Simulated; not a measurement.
# TeMoS (2H monolayer): the gap up the ladder of methods

Wanted: a ladder of band gaps for TeMoS (2H monolayer), from density functionals to G0W0.

Calculated with an electronic-structure code; density functionals, hybrids and G0W0, plane waves, PAW.

## 1. The starting structure

The cell holds 3 atoms: 1 Mo, 1 S and 1 Te. Cell: a = 3.327 Å, b = 3.327 Å, c = 30.000 Å, α = 90.0°, β = 90.0°, γ = 120.0°. Vacuum lies along c.

Coordinates:

```cif
data_structure
_symmetry_space_group_name_H-M 'P 1'
_symmetry_Int_Tables_number 1
_cell_length_a 3.3268
_cell_length_b 3.3268
_cell_length_c 30.0000
_cell_angle_alpha 90.000
_cell_angle_beta 90.000
_cell_angle_gamma 120.000
_cell_volume 287.54
loop_
_atom_site_label
_atom_site_type_symbol
_atom_site_fract_x
_atom_site_fract_y
_atom_site_fract_z
_atom_site_occupancy
Mo1 Mo 0.33333 0.66667 0.50720 1
S2 S 0.66667 0.33333 0.55651 1
Te3 Te 0.66667 0.33333 0.44349 1
```

The structure was relaxed with PBE-D3(BJ). At the settings of the band run the largest force is still 0.12 eV/Å. The runs that relaxed it are not among those shown. Spin-orbit coupling is left out unless a step names it. The Coulomb interaction is cut off across the vacuum.

The logs state that the PAW files were generated under PBE.

## 2. PBE on the 6×6×1 mesh

Levels along a band path and on the mesh show where this functional puts the band edges.

This step: DFT, PBE, plane waves, PAW; PAW set soft_1.

input.yaml

```yaml
crystal:
  lattice:
    - [3.3267677371, 0.0, 0.0]
    - [-1.6633838686, 2.8810653728, 0.0]
    - [0.0, 0.0, 30.0]
  atoms:
    - { symbol: Mo, position: [0.3333333333, 0.6666666667, 0.5072025434] }
    - { symbol: S, position: [0.6666666667, 0.3333333333, 0.5565121321] }
    - { symbol: Te, position: [0.6666666667, 0.3333333333, 0.4434878679] }
  periodic: [true, true, false]
kpoints:
  mp_grid: { grid: [6, 6, 1] }
  band_path:
    path:
      - [0, 0, 0]
      - [0.5, 0, 0]
      - [0.3333333333333, 0.3333333333333, 0]
      - [0, 0, 0]
    npoints: 10
hamiltonian:
  xc: pbe
  pseudopotentials: { kind: paw, paw: { folder: soft_1 } }
scf:
  occupations: { method: fermi_dirac, width: 0.02 }
  n_extra_bands: 5
output:
  eigenvalues: true
  forces: true
  stress: true
  write_density: true
  write_potential: true
  elf: true
  volumetric_format: npy
```

The run is started by

```bash
$ dft run input.yaml --threads 8 --pin off --max-ram 17510MiB --backend cpu --events-out ev --progress --plain --runs-dir out
```

Numbers of over 12 decimals in the logs are rounded to 6 here.

The log of the run:

```text
scf.n_extra_bands = 5 over 18 filled bands (N_el = 36.0): the run solves 23 bands
Engine: dft, aarch64-unknown-linux-gnu
Pseudopotentials: kind: paw
Pseudopotential: Mo, paw, valence charge 14, recommended cutoff 420 eV (normal), soft_1/Mo.paw
Pseudopotential: S, paw, valence charge 6, recommended cutoff 420 eV (normal), soft_1/S.paw
Pseudopotential: Te, paw, valence charge 16, recommended cutoff 420 eV (normal), soft_1/Te.paw
Functional definition: PBE
  parameter kappa = 0.804
  parameter beta = 0.066725
  exchange = pbe_x(kappa = kappa, mu = beta*pi^2/3)
  correlation = pbe_c(beta = beta)
Crystal: 3 atoms, lattice volume = 287.539 Å³
Basis set: ecut = 420 eV, 5705 PW (Γ), exchange–correlation on 48×48×432 points (8 copies of the dense FFT grid, shifted against one another)
Bands: 23, of which v1, the nominal top of the filled ones, is band 18 counted from 1 (17 counted from 0)
Symmetry: 6 space group operations
Space group: P3m1 (ITA 156), of the structure as read, at distance tolerance 6.6e-5 Å
k-points: 7 of 36 (time reversal used)
Non-local potential: Mo, projectors of the file, l = 0: 3, l = 1: 2, l = 2: 2, l = 3: 1
Non-local potential: S, projectors of the file, l = 0: 2, l = 1: 2, l = 2: 1
Non-local potential: Te, projectors of the file, l = 0: 2, l = 1: 2, l = 2: 2, l = 3: 1
PAW form: soft (Blöchl's): semilocal exchange-correlation on the pseudo side does not see the compensation charge
PAW one-centre angular grid: Mo, 590 points (default); XC on 64 Gauss nodes
PAW one-centre angular grid: S, 110 points (default); XC on 64 Gauss nodes
PAW one-centre angular grid: Te, 590 points (default); XC on 64 Gauss nodes
Initial density: superposition of atomic densities (neutral atoms: chi_scale 0, normalization atom)
Initial wavefunctions: pseudopotential atomic-orbital guess
Functional: x = pbe(κ = 0.804, μ = 0.219515), c = pbe(β = 0.066725)
SCF iter   1: F=—  HF=-12840.833526 eV  |F-HF|=—  |Δ(HF+E_count)|=         —  Δρ=3.16e-2  dr2=5.44e0  ethr=3.10e-3  ⟨swp⟩=18.3  Hψ=1573  notcnv=0
preconditioner: auto → Resta (q_TF=auto, 1.930 Å⁻¹)  ε∞=2.2  [insulator: Δε(μ)=1.600 eV  Ē_g=8.643 eV  σ=0.020 eV  W_gap=1.00  n_scr=18 (ndim 8)  ℏωp=9.3 eV  f_vac=0.747  D(μ)=0.00/eV (n_scr^D=0)  ε∞_Penn≈2.2  vacuum switching on, ρ_ref=5.4e-3 e/Å³]
SCF iter   2: F=—  HF=-12840.528659 eV  |F-HF|=—  |Δ(HF+E_count)|=   3.05e-1  Δρ=2.36e-2  dr2=8.36e0  ethr=3.10e-3  ⟨swp⟩=5.3  Hψ=493  notcnv=0  defer=8
SCF iter   3: F=—  HF=-12839.770175 eV  |F-HF|=—  |Δ(HF+E_count)|=   7.58e-1  Δρ=9.53e-3  dr2=7.60e-1  ethr=3.10e-3  ⟨swp⟩=4.9  Hψ=423  notcnv=0  defer=3
SCF iter   4: F=—  HF=-12839.729508 eV  |F-HF|=—  |Δ(HF+E_count)|=   4.07e-2  Δρ=7.37e-3  dr2=4.84e-1  ethr=2.11e-3  ⟨swp⟩=3.4  Hψ=260  notcnv=0  defer=6
SCF iter   5: F=—  HF=-12839.683986 eV  |F-HF|=—  |Δ(HF+E_count)|=   4.55e-2  Δρ=2.47e-3  dr2=1.20e-2  ethr=1.34e-3  ⟨swp⟩=3.3  Hψ=231  notcnv=0  defer=6
SCF iter   6: F=—  HF=-12839.687915 eV  |F-HF|=—  |Δ(HF+E_count)|=   3.93e-3  Δρ=1.15e-3  dr2=4.63e-3  ethr=3.32e-5  ⟨swp⟩=3.6  Hψ=446  notcnv=0  defer=7
SCF iter   7: F=—  HF=-12839.687397 eV  |F-HF|=—  |Δ(HF+E_count)|=   5.18e-4  Δρ=5.49e-4  dr2=1.38e-3  ethr=1.29e-5  ⟨swp⟩=2.9  Hψ=323  notcnv=0  defer=7
SCF iter   8: F=—  HF=-12839.687182 eV  |F-HF|=—  |Δ(HF+E_count)|=   2.15e-4  Δρ=1.88e-4  dr2=1.44e-4  ethr=3.83e-6  ⟨swp⟩=3.0  Hψ=267  notcnv=0  defer=7
SCF iter   9: F=—  HF=-12839.687156 eV  |F-HF|=—  |Δ(HF+E_count)|=   2.59e-5  Δρ=5.60e-5  dr2=1.88e-5  ethr=4.01e-7  ⟨swp⟩=3.1  Hψ=301  notcnv=0  defer=7
SCF iter  10: F=—  HF=-12839.687129 eV  |F-HF|=—  |Δ(HF+E_count)|=   2.64e-5  Δρ=9.41e-6  dr2=2.42e-7  ethr=5.22e-8  ⟨swp⟩=3.0  Hψ=321  notcnv=0  defer=7
SCF iter  11: F=-12839.687129 eV  HF=-12839.687129 eV  |F-HF|=2.28e-8  |Δ(HF+E_count)|=   5.18e-8  Δρ=3.05e-6  dr2=3.51e-8  ethr=2.78e-10  ⟨swp⟩=29.3  Hψ=1898  notcnv=0
SCF 1 converged in 11 iterations: F = -12839.687129 eV  dr2 = 3.51e-8
[...]
NSCF: frozen V_eff on 31 k-points
SCF converged after 11 iterations
Free energy (F): -12839.687129 eV
Harris-Foulkes:  -12839.687129 eV  (|F-HF|=2.28e-8)
Internal energy: -12839.687129 eV  (E = F + TS)
E sigma→0 (E₀):  -12839.687129 eV
Fermi energy:    -4.587463 eV
--- Per-component energies (eV) ---
  E_band       = -973.714573
  E_kinetic    = 701.012337
  E_local      = -74984.184462  (includes V_loc(G=0)·N_el)
  E_nonlocal   = 249.826536
  E_hartree    = 37015.386733
  E_xc         = -387.704325
  E_vxc        = -404.548495  (∫ρ·V_xc dr)
  E_paw        = -8492.454188  (= ΣΔE_a)
  E_vpaw       = -566.590791  (= ΣTr[D̂ρ^β])
  E_aug_tail   = 0.000137  (compensation charges beyond the density's cutoff)
  E_ewald      = 33058.430103
  E_smearing   = -0.000000  (= −TS)
  E_closure    = 0.000000  (closes the sum)
  Σ components = -12839.687129   (vs F -12839.687129, Δ=0.00e0)
--- Forces (eV/Å), atoms counted from 1 ---
  atom   1  Mo     0.00000000    -0.00000000     0.01735827
  atom   2  S      0.00000000     0.00000000     0.10744048
  atom   3  Te    -0.00000000     0.00000000    -0.12479212
  max |Σ_I F_I| component: 6.63e-6 eV/Å
--- 2D stress c σ (N/m, compression-positive) ---
        1.875256       0.000000       0.000000
        0.000000       1.875256       0.000000
        0.000000       0.000000       0.000000
  P = ½ c Tr σ = 1.8753 N/m
--- Band table (eV; the first three rows and the last of 7) ---
  k-point 0: bands = [... 14 lower, -7.7581, -6.0838, -6.0838, -5.1650, -2.5543 (-2.5543°), -2.5543 (-2.5543°), -1.4222, -1.4222, ... 1 higher]
  k-point 1: bands = [... 14 lower, -7.6786, -6.6325, -6.2976, -5.3851, -3.2158, -2.7010, -2.5839, -1.6844, ... 1 higher]
  k-point 2: bands = [... 14 lower, -7.9680, -7.1850, -6.0797, -5.9947, -3.7674, -3.2643, -2.1288, -1.4131, ... 1 higher]
  k-point 6: bands = [... 14 lower, -8.5798, -8.3232, -7.2642, -5.4851, -3.9721, -3.0128, -2.2489, -0.8917, ... 1 higher]
  ° read free of the cell's end (the report's vacuum.weakly_bound_levels)
```

The job ended after 4.5 s (8 threads of Arm Neoverse N1, shared host; peak memory 0.68 GiB; 30 s of CPU time).

In the SCF lines HF is the Harris–Foulkes energy and dr2 the Hartree energy of the density residual, in eV; the loop may stop once dr2 is under the threshold and the program's other checks hold. Hψ counts applications of the Hamiltonian.

Numbers from this step:

```yaml
filled_bands: 18
gap: 1.165 eV
valence_top_at: Γ
conduction_bottom_at: k = (0.200, 0.200, 0.000)
least_direct_gap: 1.513 eV
cell_height: 30 Å
thickness_between_outer_atoms: 3.391 Å
ionisation_potential_top_face: 5.910 eV
electron_affinity_top_face: 4.745 eV
```

Over mesh and path the gap is 1.165 eV, from k = Γ to k = (0.200, 0.200, 0.000). The least direct gap found is 1.513 eV, at k = (0.333, 0.333, 0.000). On the 6×6×1 mesh alone the same run gives 1.193 eV, so that mesh misses an edge of PBE: 1.193 − 1.165 = +0.028 eV.

## 3. PBE+SOC on the 6×6×1 mesh

This run has two-component orbitals with spin-orbit coupling.

This step: DFT, PBE with spin-orbit coupling, plane waves, PAW; PAW set soft_1.

input.yaml

```yaml
crystal:
  lattice:
    - [3.3267677371, 0.0, 0.0]
    - [-1.6633838686, 2.8810653728, 0.0]
    - [0.0, 0.0, 30.0]
  atoms:
    - { symbol: Mo, position: [0.3333333333, 0.6666666667, 0.5072025434] }
    - { symbol: S, position: [0.6666666667, 0.3333333333, 0.5565121321] }
    - { symbol: Te, position: [0.6666666667, 0.3333333333, 0.4434878679] }
  periodic: [true, true, false]
kpoints:
  mp_grid: { grid: [6, 6, 1] }
  band_path:
    path:
      - [0.0, 0.0, 0.0]
      - [0.5, 0.0, 0.0]
      - [0.3333333333, 0.3333333333, 0.0]
      - [0.2, 0.2, 0.0]
    npoints: 1
hamiltonian:
  xc: pbe
  pseudopotentials: { kind: paw_fr, paw: { folder: soft_1 } }
scf:
  occupations: { method: fermi_dirac, width: 0.02 }
  n_extra_bands: 10
magnetization:
  noncollinear: true
  spin_orbit: true
output:
  eigenvalues: true
  forces: true
  stress: true
```

The log of the run:

```text
[...]
non-collinear run that drives no moment, with spin-orbit: no starting moment large enough to seed its density (crystal.atoms[].spin), no starting occupations that ask for one, no magnetisation constraint and no magnetic field, so the semilocal B_xc is pinned to zero
Crystal: 3 atoms, lattice volume = 287.539 Å³
Basis set: ecut = 420 eV, 5705 PW (Γ), exchange–correlation on 48×48×432 points (8 copies of the dense FFT grid, shifted against one another)
Bands: 46, of which v1, the nominal top of the filled ones, is band 36 counted from 1 (35 counted from 0)
Symmetry: 6 space group operations + 6 with time reversal
[...]
k-points: 7 of 36 (time reversal used)
Projection manifold: j_resolved (fully-relativistic pseudo-atomic orbitals)
[...]
atom   1  Mo     0.00000000    -0.00000000     0.03061494
  atom   2  S      0.00000000     0.00000000     0.10768199
  atom   3  Te    -0.00000000     0.00000000    -0.13830338
  max |Σ_I F_I| component: 6.44e-6 eV/Å
--- 2D stress c σ (N/m, compression-positive) ---
        1.912014       0.000000       0.000000
        0.000000       1.912014       0.000000
        0.000000       0.000000       0.000000
  P = ½ c Tr σ = 1.9120 N/m
--- Band table (eV; the first three rows and the last of 7) ---
  k-point 0: bands = [... 32 lower, -6.0092, -6.0092, -5.1544, -5.1544, -2.5757 (-2.5757°), -2.5757 (-2.5757°), -2.5287 (-2.5287°), -2.5287 (-2.5287°), ... 6 higher]
  k-point 1: bands = [... 32 lower, -6.2911, -6.2365, -5.3982, -5.3591, -3.2470, -3.2330, -2.7375, -2.6842, ... 6 higher]
  k-point 2: bands = [... 32 lower, -6.0984, -6.0711, -5.9734, -5.9519, -3.7807, -3.7359, -3.2635, -3.2554, ... 6 higher]
  k-point 6: bands = [... 32 lower, -7.2649, -7.2482, -5.5667, -5.3818, -3.9804, -3.9533, -3.0049, -2.9995, ... 6 higher]
  ° read free of the cell's end (the report's vacuum.weakly_bound_levels)
[key lines of the parts left out:]
SCF converged after 11 iterations
Magnetization: |M| = 0.0000 μB,  M = (+0.0000, +0.0000, +0.0000) μB
Free energy (F): -12843.568562 eV
Fermi energy:    -4.583938 eV
```

The job ended after 11 s (8 threads; peak memory 1.6 GiB).

This step gave:

- gap: 1.151 eV
- valence top at: Γ
- conduction bottom at: k = (0.200, 0.200, 0.000)
- least direct gap: 1.401 eV
- cell height: 30 Å
- thickness between outer atoms: 3.391 Å
- ionisation potential (top face): 5.904 eV
- electron affinity (top face): 4.753 eV

Over mesh and listed points the gap is 1.151 eV, from k = Γ to k = (0.200, 0.200, 0.000). The least direct gap found is 1.401 eV, at k = (0.333, 0.333, 0.000). On the 6×6×1 mesh alone the same run gives 1.170 eV, so that mesh misses an edge of PBE+SOC: 1.170 − 1.151 = +0.019 eV. PBE+SOC against PBE: 1.151 − 1.165 = −0.014 eV, with the same mesh, set of files (read in its fully relativistic form for the spin-orbit run) and cutoff, and both edges at the same k points. The spin-orbit run sees mesh and listed points alone, so its gap is an upper bound: the coupling can move an edge off these points, the more so as this crystal has no centre of inversion, and the change over the zone, its sign included where it is small, is not known.

(Part 1 of 2 ends here.)

[Paths, hosts, dates, memory and timing lines, banners, echoed tables and standing remarks are left out of the program output.]

[Logs are printed without paths, hosts, clocks, repeated set-up lines and the standing remarks that a program may print on its own settings, such as how far it seeks lower states.]

[Runs of the session that timed out or met a known fault of the program may be left out.]

[Cells called generated may have been cut or substituted from an entry of the Crystallography Open Database or the Materials Project.]

[Hosts, paths, dates, database ids (printed as entryN), source tags and the programs' standing remarks are cut or masked in the printed files.]
